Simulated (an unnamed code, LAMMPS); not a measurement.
# How settings change the result for liquid mixture of tetramethylsilane and dimethyl sulfoxide at 300 K (95 atoms), part 2 of 3

One fixed geometry of liquid mixture of tetramethylsilane and dimethyl sulfoxide at 300 K (95 atoms) is solved on a ladder of settings. A setting counts as converged where the r.m.s. difference of forces stays under 1 % of the r.m.s. force.

unnamed code; Kohn-Sham DFT, PBE+D3(BJ), PAW (set soft_2), plane waves.

The cell: 22 C, 5 Si, 66 H, 1 S and 1 O. The network of contacts between molecules at the start is that of the classical potential that made the cell. The density was typed from a rule of thumb and may lie off the real one at this temperature. Only the Γ point is sampled in the main run, in a cell whose shortest periodic width is 11 Å.

So far. Step 3 (Plane-wave single point): The r.m.s. force component of 0.81 eV/Å and the pressure of 3.4 GPa set the scale for the differences below.

## 4. R2SCAN+rVV10 (500 eV)

The model changes to r2SCAN+rVV10: the semilocal functional is swapped along with the treatment of dispersion, so the differences belong to both. Besides, the cutoff goes from 420 to 500 eV.

This step: Kohn-Sham DFT, r2SCAN+rVV10, PAW (set soft_2), plane waves (unnamed code).

File input.yaml:

```yaml
crystal:
  lattice:
    - [10.75553, 0.0, 0.0]
    - [0.0, 10.75553, 0.0]
    - [0.0, 0.0, 10.75553]
  atoms:
    [... the 95 atom lines of step 3 ...]
kpoints:
  mp_grid: { grid: [1, 1, 1] }
hamiltonian:
  xc: r2scan
  dispersion: rvv10
scf:
  occupations: { method: gaussian, width: 0.05 }
output:
  forces: true
  stress: true
  populations: true
  dos:
    method: { smearing: { sigma: 0.1 } }
    de: 0.1
    projected: { site_lists: { C: [C], H: [H], O: [O], S: [S], Si: [Si] } }
  eigenvalues: true
```

Command:

```
dft run input.yaml --threads 4 --pin off --max-ram 8192MiB --backend cpu --events-out ev --progress --plain --runs-dir out
```

Numbers of over 12 decimals in the logs are rounded to 6 here.

What it wrote:

```text
[...]
Crystal: 95 atoms, lattice volume = 1244.215 Å³
Basis set: ecut = 500 eV, 31463 PW (Γ), exchange–correlation on 360×360×360 points (64 copies of the dense FFT grid, shifted against one another)
Bands: 188, of which v1, the nominal top of the filled ones, is band 93 counted from 1 (92 counted from 0)
Symmetry: 1 space group operations
[...]
k-points: 1
[... 6 lines on functional and potentials left out ...]
rVV10 density: all electrons in the spheres
[...]
SCF iter   1: F=—  HF=-11265.186312 eV  |F-HF|=—  |Δ(HF+E_count)|=         —  Δρ=5.22e-3  dr2=5.23e-1  dr2_τ=5.86e0  ethr=1.77e-3  ⟨swp⟩=7.0  Hψ=883  notcnv=0  defer=82
[...]
SCF iter   8: F=—  HF=-11263.487081 eV  |F-HF|=—  |Δ(HF+E_count)|=   8.72e-5  Δρ=3.10e-6  dr2=2.25e-7  dr2_τ=1.09e-8  ethr=1.54e-9  ⟨swp⟩=3.0  Hψ=206  notcnv=0  defer=86
SCF iter   9: F=-11263.487086 eV  HF=-11263.487086 eV  |F-HF|=2.64e-7  |Δ(HF+E_count)|=   5.45e-6  Δρ=1.57e-6  dr2=4.18e-8  dr2_τ=3.78e-9  ethr=5.38e-11  ⟨swp⟩=19.0  Hψ=1685  notcnv=0
SCF 1 converged in 9 iterations: F = -11263.487086 eV  dr2 = 4.18e-8
[...]
SCF converged after 9 iterations
Free energy (F): -11263.487086 eV
[...]
Internal energy: -11263.487086 eV  (E = F + TS)
E sigma→0 (E₀):  -11263.487086 eV
Fermi energy:    0.144200 eV
[...]
Σ components = -11263.487086   (vs F -11263.487086, Δ=0.00e0)
--- Forces (eV/Å), atoms counted from 1 ---
  atom   1  C      0.54441594    -0.17154375    -0.68584031
  atom   2  Si     0.24183918     0.08445233    -2.41721454
  atom   3  C     -0.89561897     0.86315967     0.87447250
  atom   4  C      0.14370739     0.23783149     2.15482663
[...]
atom  95  H     -1.71425009     0.30525537     0.74048421
  max |Σ_I F_I| component: 1.16e-4 eV/Å
--- Stress (GPa, compression-positive) ---
        3.383473       0.077626      -0.484609
        0.077625       2.729464       0.637982
       -0.484611       0.637984       1.211513
  P = ⅓ Tr σ = 2.4415 GPa (24.415 kbar)
--- Band table (eV) ---
[...]
--- Löwdin populations: 95 sites ---
  site symbol       q [e]
     0      C      4.7928
     1     Si      2.7199
     2      C      4.7902
[...]
94      H      0.7959
  spilling = 0.014276 (of n_electrons = 186.000000)
```

Elapsed: 91 s, on 4 threads of Arm Neoverse V2, shared host; peak memory 4 GiB; 5.9 min of CPU time.

Keys that differ from the reference: hamiltonian.dispersion = "rvv10" and hamiltonian.xc = "r2scan".

Forces differ from the reference by 111 meV/Å r.m.s., 14 % of their size; the pressure by -0.96 GPa and the gap by +0.53 eV. It took 91 s and 9 cycles; the reference's time can't be set against it, since the two runs asked for unlike analyses.

## 5. Cutoff 600 eV

A higher cutoff tests whether the basis of the reference is converged. It goes from 420 to 600 eV.

This step: Kohn-Sham DFT, PBE+D3(BJ), PAW (set soft_2), plane waves (unnamed code).

input.yaml, the sections that differ from step 4:

```yaml
hamiltonian:
  xc: pbe
  dispersion: d3bj
output:
  forces: true
  stress: true
  populations: true
  dos:
    method: { smearing: { sigma: 0.08 } }
    de: 0.1
    projected: { site_lists: { C: [C], H: [H], O: [O], S: [S], Si: [Si] } }
  eigenvalues: true
basis:
  ecutwfc: "600 eV"
# crystal, kpoints, scf: as in step 4
```

What it wrote:

```text
[...]
Crystal: 95 atoms, lattice volume = 1244.215 Å³
Basis set: ecut = 600 eV, 41755 PW (Γ), exchange–correlation on 180×180×180 points (8 copies of the dense FFT grid, shifted against one another)
Bands: 188, of which v1, the nominal top of the filled ones, is band 93 counted from 1 (92 counted from 0)
Symmetry: 1 space group operations
[...]
k-points: 1
[...]
SCF iter   1: F=—  HF=-11236.018910 eV  |F-HF|=—  |Δ(HF+E_count)|=         —  Δρ=4.09e-3  dr2=3.40e-1  ethr=1.77e-3  ⟨swp⟩=5.0  Hψ=824  notcnv=0  defer=78
[...]
SCF iter   8: F=—  HF=-11235.998660 eV  |F-HF|=—  |Δ(HF+E_count)|=   4.69e-6  Δρ=3.86e-6  dr2=3.53e-7  ethr=1.36e-9  ⟨swp⟩=2.0  Hψ=192  notcnv=0  defer=89
SCF iter   9: F=-11235.998661 eV  HF=-11235.998660 eV  |F-HF|=5.94e-8  |Δ(HF+E_count)|=   7.94e-7  Δρ=1.41e-6  dr2=4.18e-8  ethr=5.38e-11  ⟨swp⟩=19.0  Hψ=1575  notcnv=0
SCF 1 converged in 9 iterations: F = -11235.998661 eV  dr2 = 4.18e-8
[...]
SCF converged after 9 iterations
Free energy (F): -11235.998661 eV
[...]
Internal energy: -11235.998661 eV  (E = F + TS)
E sigma→0 (E₀):  -11235.998661 eV
Fermi energy:    0.165849 eV
[...]
Σ components = -11235.998661   (vs F -11235.998661, Δ=0.00e0)
--- Forces (eV/Å), atoms counted from 1 ---
  atom   1  C      0.51571724    -0.18734907    -0.75278716
  atom   2  Si     0.22701952     0.16157640    -2.34773613
  atom   3  C     -0.89756257     0.83995247     0.90249347
  atom   4  C      0.10475972     0.25553058     2.06275811
[...]
atom  95  H     -1.52530120     0.23113038     0.66903621
  max |Σ_I F_I| component: 6.59e-5 eV/Å
--- Stress (GPa, compression-positive) ---
        4.270463       0.073339      -0.489331
        0.073339       3.648059       0.656250
       -0.489332       0.656249       2.199640
  P = ⅓ Tr σ = 3.3727 GPa (33.727 kbar)
--- Band table (eV) ---
[...]
--- Löwdin populations: 95 sites ---
  site symbol       q [e]
     0      C      4.7844
     1     Si      2.7754
     2      C      4.7816
[...]
94      H      0.7960
  spilling = 0.014110 (of n_electrons = 186.000000)
```

Run time: 13 s. Hardware: 4 threads; peak memory 1.8 GiB.

Forces differ from the reference by 5.4 meV/Å r.m.s., 0.67 % of their size, within a tolerance of 1 %; the energy by -2.6 meV/atom and the pressure by -0.030 GPa. It took 13 s and 9 cycles; the reference's time can't be set against it, since the two runs asked for unlike analyses.

## 6. K-mesh 2×2×2

Large cells are often run on few k-points; this run checks whether the reference had enough.

input.yaml, the sections that differ from step 5:

```yaml
kpoints:
  mp_grid: { grid: [2, 2, 2] }
output:
  forces: true
  stress: true
  populations: intrinsic
  dos:
    method: { smearing: { sigma: 0.08 } }
    de: 0.1
    projected: { site_lists: { C: [C], H: [H], O: [O], S: [S], Si: [Si] } }
  eigenvalues: true
# crystal, hamiltonian, scf: as in step 5
# basis: removed
```

What it wrote:

```text
[...]
Crystal: 95 atoms, lattice volume = 1244.215 Å³
Basis set: ecut = 420 eV, 24303 PW (Γ), exchange–correlation on 144×144×144 points (8 copies of the dense FFT grid, shifted against one another)
Bands: 188, of which v1, the nominal top of the filled ones, is band 93 counted from 1 (92 counted from 0)
Symmetry: 1 space group operations
[...]
k-points: 8
[...]
SCF iter   1: F=—  HF=-11235.796256 eV  |F-HF|=—  |Δ(HF+E_count)|=         —  Δρ=3.94e-3  dr2=3.35e-1  ethr=1.77e-3  ⟨swp⟩=5.9  Hψ=7337  notcnv=0  defer=392
[...]
SCF iter   8: F=—  HF=-11235.778090 eV  |F-HF|=—  |Δ(HF+E_count)|=   3.75e-6  Δρ=3.67e-6  dr2=3.32e-7  ethr=1.35e-9  ⟨swp⟩=2.0  Hψ=1529  notcnv=0  defer=719
SCF iter   9: F=-11235.778090 eV  HF=-11235.778090 eV  |F-HF|=4.50e-8  |Δ(HF+E_count)|=   6.49e-7  Δρ=1.32e-6  dr2=3.73e-8  ethr=5.38e-11  ⟨swp⟩=19.1  Hψ=12114  notcnv=0
SCF 1 converged in 9 iterations: F = -11235.778090 eV  dr2 = 3.73e-8
[...]
SCF converged after 9 iterations
Free energy (F): -11235.778090 eV
[...]
Internal energy: -11235.778090 eV  (E = F + TS)
E sigma→0 (E₀):  -11235.778090 eV
Fermi energy:    0.173324 eV
[...]
Σ components = -11235.778090   (vs F -11235.778090, Δ=0.00e0)
--- Forces (eV/Å), atoms counted from 1 ---
  atom   1  C      0.51112269    -0.17951361    -0.75032880
  atom   2  Si     0.22542087     0.16009349    -2.34784722
  atom   3  C     -0.89805036     0.83321164     0.91289051
  atom   4  C      0.10288111     0.25386243     2.05208902
[...]
atom  95  H     -1.52107716     0.22999713     0.66706324
  max |Σ_I F_I| component: 7.02e-5 eV/Å
--- Stress (GPa, compression-positive) ---
        4.297539       0.075398      -0.492150
        0.075398       3.673600       0.658597
       -0.492151       0.658597       2.224399
  P = ⅓ Tr σ = 3.3985 GPa (33.985 kbar)
--- Band table (eV; the first three rows and the last of 8) ---
[...]
--- intrinsic populations: 95 sites ---
  site symbol       q [e]
     0      C      4.8534
     1     Si      2.8067
     2      C      4.8424
[...]
94      H      0.8088
  spilling = 0.000000 (of n_electrons = 186.000000)
```

Run time: 54 s. Hardware: 4 threads; peak memory 4.9 GiB; 3.5 min of CPU time.

Forces differ from the reference by 2.4 meV/Å r.m.s., 0.30 % of their size, well within a tolerance of 1 %; the energy by -0.28 meV/atom and the gap by -0.015 eV. It took 54 s and 9 cycles; the reference's time can't be set against it, since the two runs asked for unlike analyses.

## 7. Functional r2SCAN+D3(BJ) (500 eV)

The meta-GGA r2SCAN uses the kinetic energy density as well as the density and its gradient. Besides, the parameters of the dispersion term change with the functional and the cutoff goes from 420 to 500 eV.

This step: Kohn-Sham DFT, r2SCAN+D3(BJ), PAW (set soft_2), plane waves (unnamed code).

Edit input.yaml of step 6 so:

```diff
@@ -8,5 +8,5 @@
 kpoints:
-  mp_grid: { grid: [2, 2, 2] }
+  mp_grid: { grid: [1, 1, 1] }
 hamiltonian:
-  xc: pbe
+  xc: r2scan
   dispersion: d3bj
```

What it wrote:

```text
Warning: the engine holds no damping parameters fitted to this dispersion correction and functional, so the run takes those fitted to r2scan beside the three-body term, which d3bj leaves out (hamiltonian.dispersion, under Limitations)
[...]
Crystal: 95 atoms, lattice volume = 1244.215 Å³
Basis set: ecut = 500 eV, 31463 PW (Γ), exchange–correlation on 320×320×320 points (64 copies of the dense FFT grid, shifted against one another)
Bands: 188, of which v1, the nominal top of the filled ones, is band 93 counted from 1 (92 counted from 0)
Symmetry: 1 space group operations
[...]
k-points: 1
[...]
SCF iter   1: F=—  HF=-11277.886821 eV  |F-HF|=—  |Δ(HF+E_count)|=         —  Δρ=5.34e-3  dr2=5.41e-1  dr2_τ=5.93e0  ethr=1.77e-3  ⟨swp⟩=8.0  Hψ=993  notcnv=0  defer=56
[...]
SCF iter   8: F=—  HF=-11276.206989 eV  |F-HF|=—  |Δ(HF+E_count)|=   3.22e-5  Δρ=3.18e-6  dr2=2.15e-7  dr2_τ=1.38e-8  ethr=1.31e-9  ⟨swp⟩=2.0  Hψ=194  notcnv=0  defer=86
SCF iter   9: F=-11276.206992 eV  HF=-11276.206992 eV  |F-HF|=1.38e-7  |Δ(HF+E_count)|=   2.18e-6  Δρ=1.42e-6  dr2=3.55e-8  dr2_τ=3.37e-9  ethr=5.38e-11  ⟨swp⟩=18.0  Hψ=1602  notcnv=0
SCF 1 converged in 9 iterations: F = -11276.206992 eV  dr2 = 3.55e-8
[...]
SCF converged after 9 iterations
Free energy (F): -11276.206992 eV
[...]
Internal energy: -11276.206992 eV  (E = F + TS)
E sigma→0 (E₀):  -11276.206992 eV
Fermi energy:    0.197980 eV
[...]
Σ components = -11276.206992   (vs F -11276.206992, Δ=0.00e0)
--- Forces (eV/Å), atoms counted from 1 ---
  atom   1  C      0.55909588    -0.18876915    -0.69139019
  atom   2  Si     0.23919861     0.08456260    -2.41824952
  atom   3  C     -0.89830334     0.88138476     0.85081109
  atom   4  C      0.14232566     0.24204467     2.18521622
[...]
atom  95  H     -1.73449490     0.32057795     0.75181796
  max |Σ_I F_I| component: 1.20e-4 eV/Å
--- Stress (GPa, compression-positive) ---
        3.266569       0.078689      -0.484567
        0.078687       2.609867       0.631329
       -0.484569       0.631331       1.088947
  P = ⅓ Tr σ = 2.3218 GPa (23.218 kbar)
--- Band table (eV) ---
[...]
--- intrinsic populations: 95 sites ---
  site symbol       q [e]
     0      C      4.8639
     1     Si      2.7514
     2      C      4.8524
[...]
94      H      0.8089
  spilling = 0.000000 (of n_electrons = 186.000000)
```

The job ended after 26 s (4 threads; peak memory 2.9 GiB; 1.7 min of CPU time).

Notices of the run: dispersion damping borrowed.

Forces differ from the reference by 126 meV/Å r.m.s., 16 % of their size; the pressure by -1.1 GPa and the gap by +0.64 eV. It took 26 s and 9 cycles; the reference's time can't be set against it, since the two runs asked for unlike analyses.

## 8. What each setting buys

Differences are against the plane-wave reference (Kohn-Sham DFT, PBE+D3(BJ), PAW (set soft_2), plane waves), whose r.m.s. force component is 0.810 eV/Å. Energies are set beside the reference only for runs with its functional, potentials and electron count. The program adds a Pulay correction for the finite basis to its stress, so pressure follows the cutoff otherwise than in a code without one. Times are for 4 threads of Arm Neoverse V2, shared host. The reference's time includes grids, which some other runs skip.

| run | Δ force, r.m.s. (meV/Å) | share of r.m.s. force (%) | Δ energy (meV/atom) | Δ pressure (GPa) | Δ gap (eV) | cycles | time | host memory (GiB) |
| --- | --- | --- | --- | --- | --- | --- | --- | --- |
| reference | - | - | - | - | - | 9 | 7.5 s | 1.1 |
| r2SCAN+rVV10 (500 eV) | 111 | 13.7 | - | -0.961 | 0.527 | 9 | 91 s | 4.0 |
| cutoff 600 eV | 5.44 | 0.671 | -2.60 | -0.0297 | 4.0e-4 | 9 | 13 s | 1.8 |
| k-mesh 2×2×2 | 2.40 | 0.296 | -0.275 | -0.0039 | -0.0152 | 9 | 54 s | 4.9 |
| functional r2SCAN+D3(BJ) (500 eV) | 126 | 15.6 | - | -1.08 | 0.637 | 9 | 26 s | 2.9 |

## 9. The reference in detail

With the settings judged, the reference run is read for its physics.

Length of the force by element:

| element | coordination | atoms | mean length of the force (eV/Å) | spread | least | most |
| --- | --- | --- | --- | --- | --- | --- |
| C | all | 22 | 1.85 | 0.720 | 0.396 | 3.16 |
| H | all | 66 | 0.945 | 0.545 | 0.191 | 2.95 |
| O | all | 1 | 1.18 | 0 | 1.18 | 1.18 |
| S | all | 1 | 0.882 | 0 | 0.882 | 0.882 |
| Si | all | 5 | 1.88 | 0.642 | 0.898 | 2.43 |

Löwdin charges by element (they lack the spilled electrons, 0.028 e an atom on average):

| element | coordination | atoms | mean charge (e) | spread | least | most |
| --- | --- | --- | --- | --- | --- | --- |
| C | all | 22 | -0.776 | 0.0572 | -0.819 | -0.593 |
| H | all | 66 | 0.198 | 0.0125 | 0.164 | 0.229 |
| O | all | 1 | -0.782 | 0 | -0.782 | -0.782 |
| S | all | 1 | 1.23 | 0 | 1.23 | 1.23 |
| Si | all | 5 | 1.23 | 0.017 | 1.22 | 1.27 |

States in the cell by windows of 1 eV, zero at the Fermi level; the larger projections on atomic orbitals stand beside the total:

| from (eV) | to (eV) | total | C p | H s | Si p | C s |
| --- | --- | --- | --- | --- | --- | --- |
| -14 | -13 | 28.0 | 0.4 | 10.3 | 2.2 | 14.5 |
| -13 | -12 | 2.0 | 0.0 | 0.8 | 0.1 | 1.1 |
| -12 | -11 | 2.0 | 0.4 | 0.4 | 0.0 | 0.3 |
| -11 | -9 | 0.0 | 0.0 | 0.0 | 0.0 | 0.0 |
| -9 | -8 | 8.1 | 4.4 | 1.6 | 0.0 | 0.1 |
| -8 | -7 | 17.6 | 9.9 | 4.6 | 0.5 | 0.2 |
| -7 | -6 | 42.6 | 24.6 | 13.8 | 1.5 | 0.1 |
| -6 | -5 | 33.8 | 19.9 | 12.8 | 0.3 | 0.1 |
| -5 | -4 | 6.6 | 3.6 | 1.0 | 0.8 | 0.2 |
| -4 | -3 | 25.3 | 16.9 | 3.3 | 4.0 | 0.8 |
| -3 | -2 | 3.8 | 0.5 | 0.1 | 0.0 | 0.1 |
| -2 | -1 | 0.3 | 0.0 | 0.0 | 0.0 | 0.0 |
| -1 | 1 | 0.0 | 0.0 | 0.0 | 0.0 | 0.0 |
| 1 | 2 | 0.3 | 0.0 | 0.1 | 0.0 | 0.1 |
| 2 | 3 | 5.5 | 0.3 | 1.3 | 0.1 | 0.8 |
| 3 | 4 | 20.2 | 1.9 | 6.1 | 1.2 | 2.3 |
| 4 | 5 | 30.6 | 3.8 | 8.5 | 2.9 | 2.5 |

The curve was stored every 0.100 eV, coarse against its broadening of 0.08 eV, so these counts are rough.

Between -22 and -14 eV lie 16 more states.

The levels nearest the highest filled one (over half full), pooled over k-points and spins:

| level less the highest filled one (eV) | occupation |
| --- | --- |
| -1.36 | 2 |
| -1.32 | 2 |
| -1.24 | 2 |
| -1.03 | 2 |
| -0.834 | 2 |
| 0 | 2 |
| 4.13 | 0 |
| 4.61 | 0 |
| 5.00 | 0 |
| 5.18 | 0 |
| 5.26 | 0 |
| 5.34 | 0 |

Valence density in the ac plane at fractional y = 0.372, with atoms of Si and H and C within 0.2 Å of it. It is the smooth field of the valence electrons, not physical close to the nuclei.

Ten even steps from '_' (0.0 e/Å³) to '@' (1.9 e/Å³), each cell a mean:
```
__________________________::==**==::________________________
________________________..--%%@@##==..______________________
________________________..--**##%%##==..____________________
__________________________..::--==**==..____________________
__________________________________..________________________
____________..::--..________________________________________
____________..++++::________________________________________
____________::--==::________________________________________
____________..----::..________..____________________________
____________..::--::......::--**--__________________________
____________..::::::::::--++##%%==..________________________
____________....____..==++####++::________________..________
____________......__..----==++--..____________......________
______________..::........::----..__________....::..________
______________......________....____________..........______
..____________......______________________....____..::::::::
==..________..::::..__________________....::::..__::++**##**
++..__________....________________....::--==--::..::==##@@@@
--..____________________......____..::--++++--......::==****
..____________________..::==::______..--##++::________..::::
________________________..::..________--%%++..______________
______________________________________..::..________________
____________________________________________________________
____________________________..::..__________________________
```
Columns run along a (10.8 Å), rows up along c (10.8 Å). Atoms in or near the plane, at fractional coordinates: Si at (0.30, 0.50), H at (0.26, 0.74), H at (0.52, 0.58), Si at (0.80, 0.33), C at (0.95, 0.27), H at (0.68, 0.13), C at (0.51, 0.92), H at (0.59, 0.86).

(Part 2 of 3 ends here.)

[Logs are printed without paths, hosts, clocks, repeated set-up lines and the standing remarks that a program may print on its own settings, such as how far it seeks lower states.]

[Hosts, paths, dates, database ids (printed as entryN), source tags and the programs' standing remarks are cut or masked in the printed files.]
